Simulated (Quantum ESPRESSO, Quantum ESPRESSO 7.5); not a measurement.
# In2S2, 1 layer, stepped through the field along the normal

Wanted: a table for In2S2, 1 layer against the field along the normal, and what can be fitted to it.

Main program and level: Quantum ESPRESSO 7.5; plane-wave DFT, PBE, GBRV ultrasoft pseudopotentials (geometry by pw.x at PBE-D3(BJ), GBRV ultrasoft).

**1. The starting structure**

The cell holds 4 atoms: 2 S and 2 In. Cell: a = 3.900 Å, b = 3.900 Å, c = 22.013 Å, α = 90.0°, β = 90.0°, γ = 120.0°. It derives from In2S2. Vacuum lies along c.

Set-up: Cell and atoms are relaxed without a field with a D3(BJ) correction and then held. Sawtooth field with dipole correction, 17 Å of vacuum in the starting cell, Fermi-Dirac smearing of 0.002 Ry; bands along a path at each field.

Members -0.05, 0.1, -0.1, 0.2, -0.2, 0.3 and -0.3 took the same steps and show in the table alone.

**2. Variable-cell relaxation of the reference**

What the set-up leaves free in this member is relaxed.

File ref.relax.in:

```
&control
  prefix = 'ref.relax'
  outdir = './out'
  pseudo_dir = './pseudo'
  nstep = 80
  forc_conv_thr = 0.0004
  calculation = 'vc-relax'
  etot_conv_thr = 1e-06
/
&system
  ibrav = 0
  nat = 4
  ntyp = 2
  ecutwfc = 50
  ecutrho = 250
  vdw_corr = 'grimme-d3'
  dftd3_version = 4
  occupations = 'smearing'
  smearing = 'fd'
  degauss = 0.004
/
&electrons
  conv_thr = 1e-09
  mixing_beta = 0.4
  electron_maxstep = 120
  mixing_mode = 'plain'
/
&ions
/
&cell
  cell_dofree = '2Dxy'
  press_conv_thr = 0.3
/
ATOMIC_SPECIES
  S   32.0600  s_pbe_v1.4.uspp.F.UPF
  In  114.8180  in_pbe_v1.4.uspp.F.UPF
CELL_PARAMETERS angstrom
  3.90000000000000 0.00000000000000 0.00000000000000
  -1.95000000000000 3.37749907475931 0.00000000000000
  0.00000000000000 0.00000000000000 22.01255609824004
ATOMIC_POSITIONS crystal
  S   0.333333333300 0.666666666700 0.386143252154
  In  0.000000000000 0.000000000000 0.435491362581
  In  0.000000000000 0.000000000000 0.564508637419
  S   0.333333333300 0.666666666700 0.613856747846
K_POINTS automatic
  12 12 1 0 0 0
```

Command:

```bash
$ OMP_NUM_THREADS=1 mpirun -n 4 pw.x -nk 4 -in ref.relax.in > ref.relax.out
```

What it wrote:

```text
Program PWSCF v.7.5 starts
[citation notice left out]

     Parallel version (MPI & OpenMP), running on       4 processor cores
     Number of MPI processes:                 4
     Threads/MPI process:                     1

     MPI processes distributed on     1 nodes
[...]
Current dimensions of program PWSCF are:
     Max number of different atomic species (ntypx) = 10
     Max number of k-points (npk) =  40000
     Max angular momentum in pseudopotentials (lmaxx) =  4
     Message from routine setup:
     using ibrav=0 with symmetry is DISCOURAGED, use correct ibrav instead

     K-points division:     npool     =       4
     Subspace diagonalization in iterative solution of the eigenvalue problem:
     a serial algorithm will be used

     G-vector sticks info
     --------------------
     sticks:   dense  smooth     PW     G-vecs:    dense   smooth      PW
     Sum         931     745    211               130679    93559   14627

     Using Slab Decomposition

     bravais-lattice index     =            0
     lattice parameter (alat)  =       7.3699  a.u.
     unit-cell volume          =    1956.7121 (a.u.)^3
     number of atoms/cell      =            4
     number of atomic types    =            2
     number of electrons       =        38.00
     number of Kohn-Sham states=           23
     kinetic-energy cutoff     =      50.0000  Ry
     charge density cutoff     =     250.0000  Ry
     scf convergence threshold =      1.0E-09
     mixing beta               =       0.4000
     number of iterations used =            8  plain     mixing
     energy convergence thresh.=      1.0E-06
     force convergence thresh. =      4.0E-04
     press convergence thresh. =      3.0E-01
     Exchange-correlation=  SLA  PW   PBX  PBC
                           (   1   4   3   4   0   0   0)
     nstep                     =           80

     celldm(1)=   7.369932  celldm(2)=   0.000000  celldm(3)=   0.000000
     celldm(4)=   0.000000  celldm(5)=   0.000000  celldm(6)=   0.000000

     crystal axes: (cart. coord. in units of alat)
               a(1) = (   1.000000   0.000000   0.000000 )
               a(2) = (  -0.500000   0.866025   0.000000 )
               a(3) = (   0.000000   0.000000   5.644245 )

     reciprocal axes: (cart. coord. in units 2 pi/alat)
               b(1) = (  1.000000  0.577350 -0.000000 )
               b(2) = (  0.000000  1.154701  0.000000 )
               b(3) = (  0.000000 -0.000000  0.177172 )

     PseudoPot. # 1 for S  read from file:
     ./pseudo/s_pbe_v1.4.uspp.F.UPF
     Pseudo is Ultrasoft + core correction, Zval =  6.0
     Generated by new atomic code, or converted to UPF format
     Using radial grid of  907 points,  6 beta functions with:
                l(1) =   0
                l(2) =   0
                l(3) =   1
                l(4) =   1
                l(5) =   2
                l(6) =   2
     Q(r) pseudized with  8 coefficients,  rinner =    1.300   1.300   1.300
                                                       1.300   1.300

     PseudoPot. # 2 for In read from file:
     ./pseudo/in_pbe_v1.4.uspp.F.UPF
     Pseudo is Ultrasoft + core correction, Zval = 13.0
     Generated by new atomic code, or converted to UPF format
     Using radial grid of  889 points,  6 beta functions with:
                l(1) =   0
                l(2) =   0
                l(3) =   1
                l(4) =   1
                l(5) =   2
                l(6) =   2
     Q(r) pseudized with  6 coefficients,  rinner =    1.400   1.400   1.400
                                                       1.400   1.400

     atomic species   valence    mass     pseudopotential
     S                 6.00    32.06000     S ( 1.00)
     In               13.00   114.81800     In( 1.00)

     12 Sym. Ops. (no inversion) found

   Cartesian axes

     site n.     atom                  positions (alat units)
         1        S      tau(   1) = (  -0.0000000   0.5773503   2.1794872  )
         2        In     tau(   2) = (   0.0000000   0.0000000   2.4580200  )
         3        In     tau(   3) = (   0.0000000   0.0000000   3.1862251  )
         4        S      tau(   4) = (  -0.0000000   0.5773503   3.4647580  )

     --------------------------------------------
     DFT-D3 Dispersion Correction (3-body terms):
     --------------------------------------------
       Reference C6 values for interpolation:

         atom   Coordination number   C6
         S          0.000           268.01
         S          0.995           261.99
         S          1.990           251.62
         In         0.000          1515.48
         In         0.963          1357.98
         In         1.938           855.83
         In         2.935           621.66

       Values used:

         atom   Coordination number  R0_AB[au]  C6      C8
         S          3.008            3.128    251.62  12327.26
         In         4.698            4.027    621.66  91928.85
         In         4.698            4.027    621.66  91928.85
         S          3.008            3.128    251.62  12327.26

         Molecular C6 ( Ry / a.u.^6 ) =      6643.90

     number of k points=    19  Fermi-Dirac smearing, width (Ry)=  0.0040
                       cart. coord. in units 2pi/alat
        k(    1) = (   0.0000000   0.0000000   0.0000000), wk =   0.0138889
        k(    2) = (   0.0000000   0.0962250   0.0000000), wk =   0.0833333
        k(    3) = (   0.0000000   0.1924501   0.0000000), wk =   0.0833333
        k(    4) = (   0.0000000   0.2886751   0.0000000), wk =   0.0833333
        k(    5) = (   0.0000000   0.3849002   0.0000000), wk =   0.0833333
        k(    6) = (   0.0000000   0.4811252   0.0000000), wk =   0.0833333
        k(    7) = (   0.0000000  -0.5773503   0.0000000), wk =   0.0416667
        k(    8) = (   0.0833333   0.1443376   0.0000000), wk =   0.0833333
        k(    9) = (   0.0833333   0.2405626   0.0000000), wk =   0.1666667
        k(   10) = (   0.0833333   0.3367877   0.0000000), wk =   0.1666667
[...]
k(   19) = (   0.3333333   0.5773503   0.0000000), wk =   0.0277778

     Dense  grid:   130679 G-vectors     FFT dimensions: (  40,  40, 216)

     Smooth grid:    93559 G-vectors     FFT dimensions: (  36,  36, 192)

     Estimated max dynamical RAM per process >     225.23 MB

     Estimated total dynamical RAM >     805.20 MB

     Initial potential from superposition of free atoms

     starting charge      34.9999, renormalised to      38.0000

     negative rho (up, down):  5.728E-04 0.000E+00
[...]
Davidson diagonalization with overlap
     ethr =  1.00E-06,  avg # of iterations = 10.0

     negative rho (up, down):  6.882E-04 0.000E+00

     total cpu time spent up to now is       79.3 secs

     total energy              =    -315.37054806 Ry
     estimated scf accuracy    <       0.00133340 Ry

[...]
iteration # 10     ecut=    50.00 Ry     beta= 0.40
[...]
negative rho (up, down):  7.099E-04 0.000E+00

[...]
End of self-consistent calculation

[...]
the Fermi energy is    -0.9768 ev

!    total energy              =    -315.37108505 Ry
     estimated scf accuracy    <          3.8E-11 Ry
     smearing contrib. (-TS)   =      -0.00000000 Ry
     internal energy E=F+TS    =    -315.37108505 Ry

     The total energy is F=E-TS. E is the sum of the following terms:
     one-electron contribution =   -1418.67342292 Ry
     hartree contribution      =     723.43361715 Ry
     xc contribution           =     -92.48120334 Ry
     ewald contribution        =     472.41003122 Ry
     DFT-D3 Dispersion         =      -0.06010716 Ry

     convergence has been achieved in  10 iterations

     negative rho (up, down):  7.099E-04 0.000E+00

     Forces acting on atoms (cartesian axes, Ry/au):

     atom    1 type  1   force =    -0.00000000    0.00000000   -0.00665695
     atom    2 type  2   force =     0.00000000    0.00000000    0.00080320
     atom    3 type  2   force =     0.00000000    0.00000000   -0.00080320
     atom    4 type  1   force =    -0.00000000    0.00000000    0.00665695

     Total force =     0.009483     Total SCF correction =     0.000031

     Computing stress (Cartesian axis) and pressure

     negative rho (up, down):  7.099E-04 0.000E+00
          total   stress  (Ry/bohr**3)                   (kbar)     P=        0.58
  -0.00000822  -0.00000000   0.00000000           -1.21       -0.00        0.00
  -0.00000000  -0.00000822   0.00000000           -0.00       -1.21        0.00
   0.00000000   0.00000000   0.00002827            0.00        0.00        4.16

     Energy error            =      1.3E-03 Ry
     Gradient error          =      6.7E-03 Ry/Bohr
     Cell gradient error     =      1.2E+00 kbar

     number of scf cycles    =   3
     number of bfgs steps    =   2

     enthalpy           old  =    -315.3697789083 Ry
     enthalpy           new  =    -315.3710850523 Ry

     CASE: enthalpy          _new < enthalpy          _old

     new trust radius        =       0.0134242640 bohr
     new conv_thr            =       0.0000000002 Ry

     new unit-cell volume =   1963.42490 a.u.^3 (   290.94955 Ang^3 )
     density =      1.67656 g/cm^3

CELL_PARAMETERS (angstrom)
   3.906684080  -0.000000000   0.000000000
  -1.953342040   3.383287658   0.000000000
   0.000000000   0.000000000  22.012556098

ATOMIC_POSITIONS (crystal)
S                0.3333333333        0.6666666667        0.3844961375
In               0.0000000000        0.0000000000        0.4371700030
In               0.0000000000        0.0000000000        0.5628299970
S                0.3333333333        0.6666666667        0.6155038625

[...]
NEW-OLD atomic charge density approx. for the potential
     New effective cutoffs (rho, wfc):  249.92   49.99

     negative rho (up, down):  7.052E-04 0.000E+00

     total cpu time spent up to now is      105.6 secs

     per-process dynamical memory:   126.4 Mb

[...]
!    total energy              =    -315.37121744 Ry
[...]
Total force =     0.007241     Total SCF correction =     0.000027
[...]
number of bfgs steps    =   3
[...]
new trust radius        =       0.0155010089 bohr
[...]
!    total energy              =    -315.37134416 Ry
[...]
Total force =     0.007708     Total SCF correction =     0.000001
[...]
number of bfgs steps    =   4
[...]
new trust radius        =       0.0170511098 bohr
[...]
!    total energy              =    -315.37149129 Ry
[...]
Total force =     0.007792     Total SCF correction =     0.000015
[...]
number of bfgs steps    =   5
[...]
new trust radius        =       0.0255766648 bohr
[...]
!    total energy              =    -315.37169621 Ry
[...]
Total force =     0.006687     Total SCF correction =     0.000006
[...]
number of bfgs steps    =   6
[...]
new trust radius        =       0.0383649971 bohr
[...]
!    total energy              =    -315.37188251 Ry
[...]
Total force =     0.003398     Total SCF correction =     0.000005
[...]
number of bfgs steps    =   7
[...]
new trust radius        =       0.0069586601 bohr
[...]
!    total energy              =    -315.37190749 Ry
[...]
Total force =     0.001692     Total SCF correction =     0.000015
[...]
number of bfgs steps    =   8
[...]
new trust radius        =       0.0046230781 bohr
[...]
Self-consistent Calculation

     iteration #  1     ecut=    50.00 Ry     beta= 0.40
     Davidson diagonalization with overlap
     ethr =  1.00E-06,  avg # of iterations =  3.0

     Threshold (ethr) on eigenvalues was too large:
     Diagonalizing with lowered threshold

     Davidson diagonalization with overlap
     ethr =  1.82E-08,  avg # of iterations =  3.4

     negative rho (up, down):  5.955E-04 0.000E+00

     total cpu time spent up to now is      286.0 secs

     total energy              =    -315.37191954 Ry
     estimated scf accuracy    <       0.00000416 Ry

[...]
iteration #  8     ecut=    50.00 Ry     beta= 0.40
[...]
negative rho (up, down):  5.922E-04 0.000E+00

[...]
End of self-consistent calculation

          k = 0.0000 0.0000 0.0000 ( 11703 PWs)   bands (ev):

   -15.8585 -15.6693 -15.6693 -15.5976 -15.5976 -15.5607 -15.5607 -15.4287
   -15.3833 -15.3833 -14.3485 -14.1573  -7.1970  -4.8364  -2.6664  -2.6664
    -2.6046  -2.6046  -2.0274  -0.1125   1.3251   3.6655   3.6655

          k =-0.0000 0.0968 0.0000 ( 11719 PWs)   bands (ev):

   -15.8603 -15.6946 -15.6662 -15.6391 -15.5908 -15.5633 -15.5573 -15.4272
   -15.3839 -15.3634 -14.2663 -14.0828  -7.1523  -4.8545  -3.0285  -2.9488
    -2.7460  -2.6755  -1.9815   0.2022   1.6618   3.2303   3.7300

          k =-0.0000 0.1936 0.0000 ( 11735 PWs)   bands (ev):

   -15.8752 -15.7431 -15.7235 -15.6598 -15.5724 -15.5705 -15.5461 -15.4328
   -15.3854 -15.3218 -14.0436 -13.8778  -7.0452  -5.0020  -3.7515  -3.5223
    -2.9517  -2.8596  -1.9423   0.7352   1.9967   2.8068   3.8569

          k =-0.0000 0.2904 0.0000 ( 11692 PWs)   bands (ev):

   -15.9211 -15.8101 -15.7675 -15.6550 -15.5801 -15.5474 -15.5265 -15.4426
   -15.3870 -15.2806 -13.7315 -13.5872  -6.9763  -5.4783  -4.4008  -3.7733
    -3.2098  -3.0918  -1.9871   1.0431   1.3527   3.2179   3.2448

          k =-0.0000 0.3872 0.0000 ( 11672 PWs)   bands (ev):

   -15.9784 -15.8805 -15.7689 -15.6536 -15.5894 -15.5232 -15.5032 -15.4525
   -15.3875 -15.2468 -13.3939 -13.2729  -7.1023  -6.1223  -4.6694  -3.7260
    -3.4472  -3.3063  -2.1986   0.8158   1.0255   2.8404   3.2645

          k =-0.0000 0.4840 0.0000 ( 11694 PWs)   bands (ev):

   -16.0200 -15.9256 -15.7654 -15.6539 -15.5958 -15.5063 -15.4844 -15.4595
   -15.3869 -15.2247 -13.1189 -13.0190  -7.3690  -6.6289  -4.5552  -3.6122
    -3.6103  -3.4541  -2.5476   0.5643   0.8724   2.6065   3.0795

[...]
-4.0621  -3.4488  -2.5402   0.9601   1.3193
[key lines of the parts left out:]
total energy              =    -315.37192143 Ry
the Fermi energy is    -0.9441 ev
convergence has been achieved in   9 iterations
```

Elapsed: 8.1 min, on 4 MPI ranks of Arm Neoverse V2, shared host; peak memory 0.99 GiB.

Step by step:

```csv
step,energy less that of the first step (eV),largest force (eV/Å),volume (Å³)
1,0.0000,0.7754,289.95
2,-0.0336,0.4309,290.54
3,-0.0514,0.1712,291.02
4,-0.0532,0.1028,290.95
5,-0.0549,0.1291,290.62
6,-0.0569,0.1404,290.09
7,-0.0597,0.1203,289.11
8,-0.0622,0.0458,287.32
9,-0.0626,0.0308,286.87
10,-0.0627,0.0296,286.57
11,-0.0629,0.0374,286.35
12,-0.0630,0.0329,286.11
13,-0.0631,0.0144,285.74
14,-0.0631,0.0032,285.64
15,-0.0631,0.0004,285.64
16,-0.0626,0.0005,285.64
```

```csv
cell as run,before,after,change
a (Å),3.900,3.871,-0.7 %
b (Å),3.900,3.871,-0.7 %
```

The atoms that moved most (Å, along periodic axes as changes of fractional coordinates times the final cell, across vacuum about the mean position):

```csv
atom,dx,dy,dz,length
S1,0.000,0.000,-0.087,0.087
S4,0.000,0.000,0.087,0.087
In2,0.000,0.000,0.021,0.021
In3,0.000,0.000,-0.021,0.021
```

Final coordinates:

```xyz
4
Lattice="3.8709 0.0000 0.0000 -1.9354 3.3523 0.0000 0.0000 0.0000 22.0126" Properties=species:S:1:pos:R:3
S     0.0000    2.2348    8.4134
In    0.0000    0.0000    9.6077
In    0.0000    0.0000   12.4048
S     0.0000    2.2348   13.5992
```

 The last row is no step: it is a fresh SCF in the final cell with a new plane-wave basis, +0 meV from the row before.

Numbers from this step:

- free energy: -4290.8535 eV
- Fermi energy: -0.9158 eV

[end of part 1 of 4]

[Logs are printed without paths, hosts, clocks, repeated set-up lines and the standing remarks that a program may print on its own settings, such as how far it seeks lower states.]

[Hosts, paths, dates, database ids (printed as entryN), source tags and the programs' standing remarks are cut or masked in the printed files.]

[Maps of the electrostatic potential energy from the unnamed code leave out the sawtooth potential of an applied field or a dipole correction, so their vacuum need not be flat; planar profiles and work functions include it.]
